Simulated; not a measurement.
# WSi2N4 bilayer (AB) in a perpendicular field, part 2 of 4

Aim: how the WSi2N4 bilayer (AB) screens a field along its normal, and what the field does to its bands. A positive field points along +c.

Plane-wave DFT, PBE-D4, built-in PAW (the session's first sound run).

So far, gap on the k-mesh (eV): step 2 (relaxation) 2.23.

## (3) Single point, field 0

A sawtooth potential applies the field, turning back in the middle of the vacuum. With the dipole correction the typed value is the field outside the slab. The induced dipole is small, so the SCF threshold is tight.

The cell differs from the one that the last finished run ended in (c 65.802 → 35.042 Å).

input.yaml reads:

```yaml
crystal:
  lattice:
    - [2.8890617503, 0.0, 0.0]
    - [-1.4445308752, 2.5020008689, 0.0]
    - [0.0, 0.0, 35.0417525541]
  atoms:
    - { symbol: "N", position: [0.0, 0.0, 0.2568364692] }
    - { symbol: Si, position: [0.3333333333, 0.6666666667, 0.2717267463] }
    - { symbol: "N", position: [0.3333333333, 0.6666666667, 0.3216797882] }
    - { symbol: W, position: [0.0, 0.0, 0.357693782] }
    - { symbol: "N", position: [0.3333333333, 0.6666666667, 0.3937073506] }
    - { symbol: Si, position: [0.3333333333, 0.6666666667, 0.443649721] }
    - { symbol: "N", position: [0.0, 0.0, 0.4584053871] }
    - { symbol: "N", position: [0.3333333333, 0.6666666667, 0.5415649752] }
    - { symbol: Si, position: [0.6666666667, 0.3333333333, 0.5563566726] }
    - { symbol: "N", position: [0.6666666667, 0.3333333333, 0.6062956409] }
    - { symbol: W, position: [0.3333333333, 0.6666666667, 0.6423051123] }
    - { symbol: "N", position: [0.6666666667, 0.3333333333, 0.6783202316] }
    - { symbol: Si, position: [0.6666666667, 0.3333333333, 0.7282732374] }
    - { symbol: "N", position: [0.3333333333, 0.6666666667, 0.7431635308] }
kpoints:
  mp_grid: { grid: [18, 18, 1] }
  band_path:
    path: [[0, 0, 0], [0.5, 0, 0], [0.33333333, 0.33333333, 0], [0, 0, 0]]
    npoints: 16
hamiltonian:
  xc: pbe
  dispersion: d4
scf:
  occupations: { method: fermi_dirac, width: 0.02585 }
  convergence: { dr2_threshold: 1.0e-10 }
efield:
  axis: 3
  dipole_correction: true
  ramp_position: 0.97
  ramp_width: 0.06
  amplitude: 0
output:
  dos: { projected: true, e_range: [-6, 5] }
  bader: true
  write_potential: true
  write_density: true
  volumetric_format: npy
  elf: true
```

Started as:

```
$ dft run input.yaml --threads 4 --pin off --max-ram 6144MiB --backend cpu --events-out ev --progress --plain --runs-dir out
```

Numbers of over 12 decimals in the logs are rounded to 6 here.

The log of the run:

```text
[...]
Crystal: 14 atoms, lattice volume = 253.297 Å³
Basis set: ecut = 420 eV, 4941 PW (Γ)
Bands: 56, of which v1, the nominal top of the filled ones, is band 42 counted from 1 (41 counted from 0)
Symmetry: 6 space group operations
[...]
k-points: 37 of 324 (time reversal used)
[...]
SCF iter   1: F=—  HF=-26401.936149 eV  |F-HF|=—  |Δ(HF+E_count)|=         —  Δρ=4.66e-3  dr2=6.24e-2  ethr=1.77e-3  p=0.001 e·Å  D=1.02e-3 V/Å  ΔV_dip=-0.04 eV  dr2_dipole=1.31e-4  V_vac-E_F(+/−)=4.00/4.04 eV  ⟨swp⟩=9.5  Hψ=12041  notcnv=0  defer=57
efield: sawtooth ramp at fractional position 0.9700 (set: `efield.ramp_position`, or a place that a band, a saddle search or an elastic batch's reference lends), width 0.0600; the density the first Hamiltonian is built on has a dipole p = 0.001 e·Å; the dipole correction subtracts the counter field D = 1.02e-3 V/Å, which shifts the + side's vacuum level by -0.04 eV against the − side's; the planar-averaged density in the ramp window peaks in size at 1.1e-5 e/Å³
[...]
SCF iter   2: F=—  HF=-26401.934592 eV  |F-HF|=—  |Δ(HF+E_count)|=   1.56e-3  Δρ=2.53e-3  dr2=1.12e-2  ethr=7.43e-5  p=0.004 e·Å  D=3.02e-3 V/Å  ΔV_dip=-0.11 eV  dr2_dipole=1.34e-5  V_vac-E_F(+/−)=3.88/3.99 eV  ⟨swp⟩=3.6  Hψ=3936  notcnv=0  defer=310
[...]
SCF iter  12: F=-26401.937151 eV  HF=-26401.937151 eV  |F-HF|=2.18e-11  |Δ(HF+E_count)|=  3.46e-10  Δρ=1.77e-7  dr2=9.18e-11  ethr=1.00e-12  p=0.006 e·Å  D=4.25e-3 V/Å  ΔV_dip=-0.15 eV  dr2_dipole=2.92e-13  V_vac-E_F(+/−)=4.05/4.20 eV  ⟨swp⟩=16.8  Hψ=9102  notcnv=0
SCF 1 converged in 12 iterations: F = -26401.937151 eV  dr2 = 9.18e-11
[...]
NSCF: frozen V_eff on 49 k-points
efield: sawtooth ramp at fractional position 0.9700 (kept from the solve that this one continues, or follows in the run), width 0.0600; the density the first Hamiltonian is built on has a dipole p = 0.006 e·Å; the dipole correction subtracts the counter field D = 4.25e-3 V/Å, which shifts the + side's vacuum level by -0.15 eV against the − side's; the planar-averaged density in the ramp window peaks in size at 5.0e-7 e/Å³
[...]
SCF converged after 12 iterations
Free energy (F): -26401.937151 eV
[...]
Internal energy: -26401.937151 eV  (E = F + TS)
E sigma→0 (E₀):  -26401.937151 eV
Fermi energy:    5.983827 eV
Dipole field:    D = 0.004253 V/Å  (p = 0.005953 e·Å, saw-weighted, corrected)
Work function:   Φ+ = 4.0474 eV   Φ− = 4.1965 eV
Levels:          The Fermi level and band energies are counted from a zero that moves with the ramp; work functions are not
[...]
--- Band table (eV; the first three rows and the last of 37) ---
  k-point 0: bands = [... 38 lower, 2.3548, 2.5583, 4.7025, 4.8756, 7.8209, 7.8209, 7.9693, 7.9693, ... 10 higher]
  k-point 1: bands = [... 38 lower, 2.3647, 2.6220, 4.6728, 4.8368, 7.6960, 7.8198, 7.8479, 7.9683, ... 10 higher]
  k-point 2: bands = [... 38 lower, 2.3983, 2.6494, 4.5201, 4.6715, 7.5501, 7.7177, 7.8226, 7.9712, ... 10 higher]
  k-point 36: bands = [... 38 lower, 3.0660, 3.2127, 4.3861, 4.5338, 7.1578, 7.3074, 8.1723, 8.3000, ... 10 higher]
--- Bader charges: 14 sites ---
  site symbol  charge [e]  shift [e]
     0      N     -2.3137     0.0090
     1     Si      3.0947     0.0121
     2      N     -1.7075     0.0036
     3      W      1.8531     0.0011
     4      N     -1.7077     0.0036
     5     Si      3.0969     0.0121
     6      N     -2.3176     0.0090
     7      N     -2.3130     0.0090
     8     Si      3.0960     0.0121
     9      N     -1.7078     0.0036
    10      W      1.8531     0.0011
    11      N     -1.7075     0.0036
    12     Si      3.0947     0.0121
    13      N     -2.3137     0.0090
  estimated error of the sums over rays = 6.8e-4 e
```

Run time: 41 s. Hardware: 4 threads of Intel Xeon 6975P-C (Granite Rapids), shared host; peak memory 1.1 GiB.

In the SCF lines HF is the Harris–Foulkes energy and dr2 the Hartree energy of the density residual, in eV; the loop may stop once dr2 is under the threshold and the program's other checks hold. Hψ counts applications of the Hamiltonian.

This step gave:

```
dipole along the normal            : 0.005953 e·Å
gap along the path                 : 2.227 eV
smallest direct gap along the path : 2.624 eV
step between the vacuum levels     : -0.1491 eV
ionisation energy, upper face      : 5.156 eV
electron affinity, upper face      : 2.929 eV
ionisation energy, lower face      : 5.305 eV
gap, the smaller of path and mesh  : 2.227 eV
```

Running mean over a fixed 2.8 Å (it still follows the layers) of the planar mean; the ramp of the sawtooth is left out. Table of electron's electrostatic potential energy less the Fermi level by z:

z (Å), electron's electrostatic potential energy less the Fermi level (eV) and a bar from the least value:
```
        4        4.2 ##############################
        5        4.2 ##############################
        6        4.2 ##############################
        7        3.6 #############################
        8       -3.1 ##################
        9       -9.2 ########
       10      -11.4 ####
       11      -10.1 ######
       12      -13.5 
       13      -13.7 
       14      -10.2 ######
       15      -11.5 ####
       16       -9.4 #######
       17       -4.4 ################
       18       -4.2 ################
       19       -9.5 #######
       20      -11.6 ####
       21      -10.3 ######
       22      -13.8 
       23      -13.8 
       24      -10.3 ######
       25      -11.6 ####
       26       -9.5 #######
       27       -3.6 #################
       28        3.4 #############################
       29        4.0 ##############################
       30        4.0 ##############################
       31        4.0 ##############################
```

The density of states has structure finer than the step of the table below, so its rows give means over 0.2 eV, whole bins alone (the curve runs from -6 to 3.1 eV). Peaks (eV: height): -3.90: 12.5, -3.77: 14.6, -3.57: 16.5, -2.28: 12.2, 1.55: 14.0, 1.72: 17.9, 2.41: 14.4.

Table of density of states by energy, zero at the Fermi level of the run, which the smearing sets inside the gap; means over each step:

| energy (eV) | density of states (states/eV a cell) |
| --- | --- |
| -5.8 | 4.70 |
| -5.6 | 5.20 |
| -5.4 | 5.55 |
| -5.2 | 7.59 |
| -5.0 | 6.81 |
| -4.8 | 8.69 |
| -4.6 | 6.75 |
| -4.4 | 6.80 |
| -4.2 | 8.24 |
| -4.0 | 8.19 |
| -3.8 | 10.8 |
| -3.6 | 10.9 |
| -3.4 | 6.21 |
| -3.2 | 2.15 |
| -3.0 | 1.55 |
| -2.8 | 0.476 |
| -2.6 | 0 |
| -2.4 | 5.77 |
| -2.2 | 6.56 |
| -2.0 | 3.12 |
| -1.8 | 2.17 |
| -1.6 | 1.43 |
| -1.4 | 0.862 |
| -1.2 | 0.438 |
| -1.0 | 0.00724 |
| -0.8 | 0 |
| -0.6 | 0 |
| -0.4 | 0 |
| -0.2 | 0 |
| 0.0 | 0 |
| 0.2 | 0 |
| 0.4 | 0 |
| 0.6 | 0 |
| 0.8 | 0 |
| 1.0 | 0 |
| 1.2 | 0.491 |
| 1.4 | 1.90 |
| 1.6 | 9.44 |
| 1.8 | 8.64 |
| 2.0 | 5.03 |
| 2.2 | 5.61 |
| 2.4 | 9.77 |
| 2.6 | 7.52 |
| 2.8 | 5.38 |
| 3.0 | 3.99 |

Projected DOS per atom over height of the atomic layer and energy from the Fermi level. Layers: N Si N W N Si N N Si N W N Si N from below.

Values in states/eV, 22 rows by 14 columns, each cell a mean:
```
0.09 0.21 0.17 1.60 0.17 0.21 0.09 0.06 0.14 0.13 1.30 0.13 0.16 0.07
0.29 0.53 0.27 1.64 0.28 0.54 0.29 0.26 0.49 0.29 1.94 0.28 0.49 0.26
0.13 0.30 0.27 1.11 0.27 0.29 0.13 0.15 0.32 0.26 1.08 0.25 0.34 0.16
0.24 0.43 0.34 1.72 0.34 0.44 0.25 0.28 0.50 0.42 2.00 0.42 0.50 0.28
0.01 0.03 0.00 0.06 0.00 0.03 0.01 0.04 0.11 0.02 0.22 0.02 0.08 0.03
0.00 0.00 0.00 0.00 0.00 0.00 0.00 0.00 0.00 0.00 0.00 0.00 0.00 0.00
0.00 0.00 0.00 0.00 0.00 0.00 0.00 0.00 0.00 0.00 0.00 0.00 0.00 0.00
0.00 0.00 0.00 0.00 0.00 0.00 0.00 0.00 0.00 0.00 0.00 0.00 0.00 0.00
0.00 0.00 0.00 0.00 0.00 0.00 0.00 0.00 0.00 0.00 0.00 0.00 0.00 0.00
0.00 0.00 0.00 0.00 0.00 0.00 0.00 0.00 0.00 0.00 0.00 0.00 0.00 0.00
0.01 0.01 0.03 0.23 0.03 0.01 0.01 0.01 0.01 0.02 0.13 0.02 0.01 0.01
0.02 0.01 0.09 0.73 0.09 0.01 0.02 0.01 0.01 0.06 0.50 0.06 0.01 0.01
0.07 0.03 0.23 2.17 0.23 0.03 0.07 0.04 0.02 0.14 1.22 0.14 0.02 0.04
0.02 0.01 0.05 0.46 0.05 0.01 0.02 0.06 0.03 0.18 1.74 0.18 0.03 0.06
0.19 0.00 0.14 0.01 0.14 0.00 0.18 0.11 0.00 0.08 0.01 0.08 0.00 0.10
0.55 0.02 0.71 0.14 0.73 0.02 0.71 0.49 0.01 0.40 0.07 0.36 0.01 0.30
1.34 0.04 1.24 0.50 1.19 0.04 1.10 1.15 0.04 1.14 0.36 1.21 0.04 1.34
0.61 0.04 0.90 0.57 0.91 0.04 0.56 0.60 0.04 1.04 0.55 0.98 0.03 0.69
0.63 0.06 0.85 0.60 0.79 0.04 0.53 0.46 0.04 0.72 0.56 0.85 0.05 0.65
0.56 0.08 0.84 0.58 0.90 0.08 0.67 0.73 0.07 0.96 0.66 0.89 0.07 0.60
0.59 0.10 0.47 0.41 0.49 0.09 0.61 0.62 0.09 0.65 0.46 0.62 0.09 0.58
0.57 0.13 0.30 0.35 0.30 0.12 0.55 0.55 0.11 0.35 0.37 0.35 0.11 0.56
```
Columns: height of the atomic layer (Å) from 9 to 26.0 (not evenly spaced); rows upwards: energy from the Fermi level (eV) from -5.96 to 3.04.

Electronic bands along the path, in eV, zero at the Fermi level of the run, which the smearing sets inside the gap:

| point | band 39 | band 40 | band 41 | band 42 | band 43 | band 44 | band 45 | band 46 |
| --- | --- | --- | --- | --- | --- | --- | --- | --- |
| Γ | -3.63 | -3.43 | -1.28 | -1.11 | 1.84 | 1.84 | 1.99 | 1.99 |
| halfway | -3.85 | -3.55 | -2.28 | -2.13 | 1.58 | 1.74 | 2.02 | 2.17 |
| M | -3.36 | -3.21 | -2.43 | -2.28 | 1.12 | 1.29 | 1.44 | 1.61 |
| halfway | -3.33 | -3.14 | -2.07 | -1.91 | 1.96 | 2.11 | 2.24 | 2.40 |
| K | -2.92 | -2.77 | -1.60 | -1.45 | 1.17 | 1.32 | 2.19 | 2.32 |
| halfway | -3.81 | -3.60 | -2.41 | -2.26 | 1.52 | 1.67 | 2.51 | 2.57 |
| Γ | -3.63 | -3.43 | -1.28 | -1.11 | 1.84 | 1.84 | 1.99 | 1.99 |

Valence density in the ca plane at fractional y = 0.667, with atoms of Si and N and W within 0.2 Å of it. It is the smooth field of the valence electrons, not physical close to the nuclei.

Ten even steps from '0' (0.0 e/Å³) to '9' (3.5 e/Å³), each cell a mean:
```
00000000000001111000001232100000111100000000
00000000000001111000001232100000111100000000
00000000000000111000111121111000111000000121
00000000000000110112452111354210011000001453
00000000000000000125994111599521000000003896
00000000000000000126995111599521000000004996
00000000000000110113553111355311011000002564
00000000000000111001111111111000111000000121
```
Columns run along c (16.0 Å, from fractional 0.11 to 0.57 of the cell), rows up along a (2.9 Å). Atoms in or near the plane, at fractional coordinates: Si at (0.27, 0.33), N at (0.32, 0.33), N at (0.39, 0.33), Si at (0.44, 0.33), N at (0.54, 0.33).

ELF in the ca plane at fractional y = 0.667, with atoms of Si and N and W within 0.2 Å of it. It is the smooth field of the valence electrons, not physical close to the nuclei.

Values, 5 rows by 16 columns, each cell a mean:
```
0.00 0.00 0.00 0.09 0.51 0.69 0.23 0.15 0.29 0.22 0.13 0.36 0.69 0.28 0.10 0.33
0.00 0.00 0.00 0.05 0.41 0.70 0.31 0.50 0.27 0.32 0.45 0.39 0.69 0.21 0.33 0.67
0.00 0.00 0.00 0.01 0.17 0.30 0.52 0.66 0.44 0.56 0.69 0.39 0.32 0.09 0.69 0.65
0.00 0.00 0.00 0.01 0.13 0.21 0.57 0.51 0.46 0.54 0.59 0.44 0.20 0.08 0.74 0.49
0.00 0.00 0.00 0.03 0.32 0.63 0.38 0.68 0.32 0.43 0.64 0.39 0.62 0.16 0.48 0.78
```
Columns run along c (16.0 Å, from fractional 0.11 to 0.57 of the cell), rows up along a (2.9 Å). Atoms in or near the plane, at fractional coordinates: Si at (0.27, 0.33), N at (0.32, 0.33), N at (0.39, 0.33), Si at (0.44, 0.33), N at (0.54, 0.33).

Electrostatic potential energy in the ca plane at fractional y = 0.667, with atoms of Si and N and W within 0.2 Å of it. With pseudopotentials it is smooth inside the atoms' cores, unlike the true potential.

Ten even steps from '0' (-58 eV) to '9' (10 eV), each cell a mean:
```
99999999999999888999997656899999888999999877
99999999999999888999997656899999888999999876
99999999999999877889988767889988778999999887
99999999999998633587557888755875336899998657
99999999999997300265005888501562004799997103
99999999999997300264005888400562004799996103
99999999999998522577447888745774236899998546
99999999999999877889988777889987778999999887
```
Columns run along c (16.0 Å, from fractional 0.11 to 0.57 of the cell; values clipped at the 3rd and 97th percentile), rows up along a (2.9 Å). Atoms in or near the plane, at fractional coordinates: Si at (0.27, 0.33), N at (0.32, 0.33), N at (0.39, 0.33), Si at (0.44, 0.33), N at (0.54, 0.33).

The gap is 2.23 eV, with the valence edge 5.16 eV and the conduction edge 2.93 eV under the upper vacuum level. Spin-orbit coupling, left out in this run, matters for the bands of elements this heavy.

## (4) Atoms held, field 0.03 V/Å

input.yaml: that of step 3 with these lines changed.

```diff
@@ -36,6 +36,4 @@
   ramp_width: 0.06
-  amplitude: 0
+  amplitude: 0.03
 output:
-  dos: { projected: true, e_range: [-6, 5] }
-  bader: true
   write_potential: true
@@ -43,2 +41 @@
   volumetric_format: npy
-  elf: true
```

The log of the run:

```text
[...]
Crystal: 14 atoms, lattice volume = 253.297 Å³
Basis set: ecut = 420 eV, 4941 PW (Γ)
Bands: 56, of which v1, the nominal top of the filled ones, is band 42 counted from 1 (41 counted from 0)
Symmetry: 6 space group operations
[...]
k-points: 37 of 324 (time reversal used)
[...]
k-point 0: bands = [... 38 lower, 2.3214, 2.5520, 4.7281, 4.8499, 7.8542, 7.8542, 7.9360, 7.9360, ... 10 higher]
  k-point 1: bands = [... 38 lower, 2.3643, 2.6116, 4.7006, 4.8090, 7.7277, 7.8162, 7.8531, 7.9349, ... 10 higher]
  k-point 2: bands = [... 38 lower, 2.4086, 2.6364, 4.5519, 4.6396, 7.5769, 7.6910, 7.8559, 7.9378, ... 10 higher]
  k-point 36: bands = [... 38 lower, 3.1003, 3.1786, 4.4194, 4.5005, 7.1910, 7.2740, 8.2056, 8.2671, ... 10 higher]
[key lines of the parts left out:]
SCF converged after 15 iterations
Free energy (F): -26401.937610 eV
Fermi energy:    5.985227 eV
Dipole field:    D = 0.017598 V/Å  (p = 0.024634 e·Å, saw-weighted, corrected)
```

Run time: 16 s. Hardware: 4 threads; peak memory 1 GiB; 64 s of CPU time.

The dipole is 0.0246 e·Å, 0.0187 e·Å from its value without field, and the gap 2.282 eV.

## (5) Atoms held, field -0.03 V/Å

input.yaml: that of step 4 with these lines changed.

```diff
@@ -36,3 +36,3 @@
   ramp_width: 0.06
-  amplitude: 0.03
+  amplitude: -0.03
 output:
```

The log of the run:

```text
[...]
Crystal: 14 atoms, lattice volume = 253.297 Å³
Basis set: ecut = 420 eV, 4941 PW (Γ)
Bands: 56, of which v1, the nominal top of the filled ones, is band 42 counted from 1 (41 counted from 0)
Symmetry: 6 space group operations
[...]
k-points: 37 of 324 (time reversal used)
[...]
k-point 0: bands = [... 38 lower, 2.3881, 2.5681, 4.6730, 4.9051, 7.7876, 7.7876, 8.0026, 8.0026, ... 10 higher]
  k-point 1: bands = [... 38 lower, 2.3673, 2.6375, 4.6420, 4.8676, 7.6630, 7.7865, 7.8806, 8.0016, ... 10 higher]
  k-point 2: bands = [... 38 lower, 2.3843, 2.6679, 4.4874, 4.7043, 7.5194, 7.7479, 7.7893, 8.0045, ... 10 higher]
  k-point 36: bands = [... 38 lower, 3.0320, 3.2472, 4.3528, 4.5672, 7.1244, 7.3407, 8.1388, 8.3328, ... 10 higher]
[key lines of the parts left out:]
SCF converged after 15 iterations
Free energy (F): -26401.937253 eV
Fermi energy:    5.983232 eV
Dipole field:    D = -0.009093 V/Å  (p = -0.012728 e·Å, saw-weighted, corrected)
```

Run time: 18 s. Hardware: 4 threads; peak memory 1 GiB; 70 s of CPU time.

The dipole is -0.0127 e·Å, -0.0187 e·Å from its value without field, and the gap 2.166 eV.

## (6) Atoms held, field 0.15 V/Å

input.yaml: that of step 5 with these lines changed.

```diff
@@ -36,3 +36,3 @@
   ramp_width: 0.06
-  amplitude: -0.03
+  amplitude: 0.15
 output:
```

The log of the run:

```text
[...]
Crystal: 14 atoms, lattice volume = 253.297 Å³
Basis set: ecut = 420 eV, 4941 PW (Γ)
Bands: 56, of which v1, the nominal top of the filled ones, is band 42 counted from 1 (41 counted from 0)
Symmetry: 6 space group operations
[...]
k-points: 37 of 324 (time reversal used)
[...]
k-point 0: bands = [... 38 lower, 2.3720, 2.5642, 4.6858, 4.8915, 7.8022, 7.8022, 7.9868, 7.9868, ... 10 higher]
  k-point 1: bands = [... 38 lower, 2.3640, 2.6312, 4.6555, 4.8534, 7.6733, 7.8012, 7.8674, 7.9857, ... 10 higher]
  k-point 2: bands = [... 38 lower, 2.3898, 2.6604, 4.5018, 4.6890, 7.5272, 7.7367, 7.8040, 7.9885, ... 10 higher]
  k-point 36: bands = [... 38 lower, 3.0458, 3.2410, 4.3668, 4.5519, 7.1403, 7.3237, 8.1341, 8.3375, ... 10 higher]
[key lines of the parts left out:]
SCF converged after 16 iterations
Free energy (F): -26401.945050 eV
Fermi energy:    5.986872 eV
Dipole field:    D = 0.070987 V/Å  (p = 0.099368 e·Å, saw-weighted, corrected)
```

Run time: 17 s. Hardware: 4 threads; peak memory 1.1 GiB.

The dipole is 0.0994 e·Å, 0.0934 e·Å from its value without field, and the gap 2.202 eV.

## (7) Single point, field 0.25 V/Å

input.yaml: that of step 6 with these lines changed.

```diff
@@ -36,3 +36,3 @@
   ramp_width: 0.06
-  amplitude: 0.15
+  amplitude: 0.25
 output:
```

The log of the run:

```text
[...]
Crystal: 14 atoms, lattice volume = 253.297 Å³
Basis set: ecut = 420 eV, 4941 PW (Γ)
Bands: 56, of which v1, the nominal top of the filled ones, is band 42 counted from 1 (41 counted from 0)
Symmetry: 6 space group operations
[...]
k-points: 37 of 324 (time reversal used)
[...]
k-point 0: bands = [... 38 lower, 2.4823, 2.6145, 4.5805, 4.9957, 7.6903, 7.6903, 8.0965, 8.0965, ... 10 higher]
  k-point 1: bands = [... 38 lower, 2.4137, 2.7027, 4.5481, 4.9597, 7.5587, 7.6892, 7.9750, 8.0954, ... 10 higher]
  k-point 2: bands = [... 38 lower, 2.3409, 2.7409, 4.3914, 4.7983, 7.4151, 7.6922, 7.8389, 8.0983, ... 10 higher]
  k-point 36: bands = [... 38 lower, 2.9395, 3.3622, 4.2550, 4.6617, 7.0285, 7.4336, 8.0217, 8.4458, ... 10 higher]
[key lines of the parts left out:]
SCF converged after 15 iterations
Free energy (F): -26401.958102 eV
Fermi energy:    5.975339 eV
Dipole field:    D = 0.115495 V/Å  (p = 0.161670 e·Å, saw-weighted, corrected)
```

It took 17 s on 4 threads; peak memory 1 GiB; 66 s of CPU time.

The dipole is 0.162 e·Å, 0.156 e·Å from its value without field, and the gap 1.967 eV.

(Part 2 of 4 ends here.)

[Logs are printed without paths, hosts, clocks, repeated set-up lines and the standing remarks that a program may print on its own settings, such as how far it seeks lower states.]

[Hosts, paths, dates, database ids (printed as entryN), source tags and the programs' standing remarks are cut or masked in the printed files.]

[Maps of the electrostatic potential energy from the program leave out the sawtooth potential of an applied field or a dipole correction, so their vacuum need not be flat; planar profiles and work functions include it.]

[The density of states shown here was stored with 400 of the rows of the run's finer table, so its peaks can read low, often by over a quarter, or be missed, and its means over a window can be off by a tenth or more.]
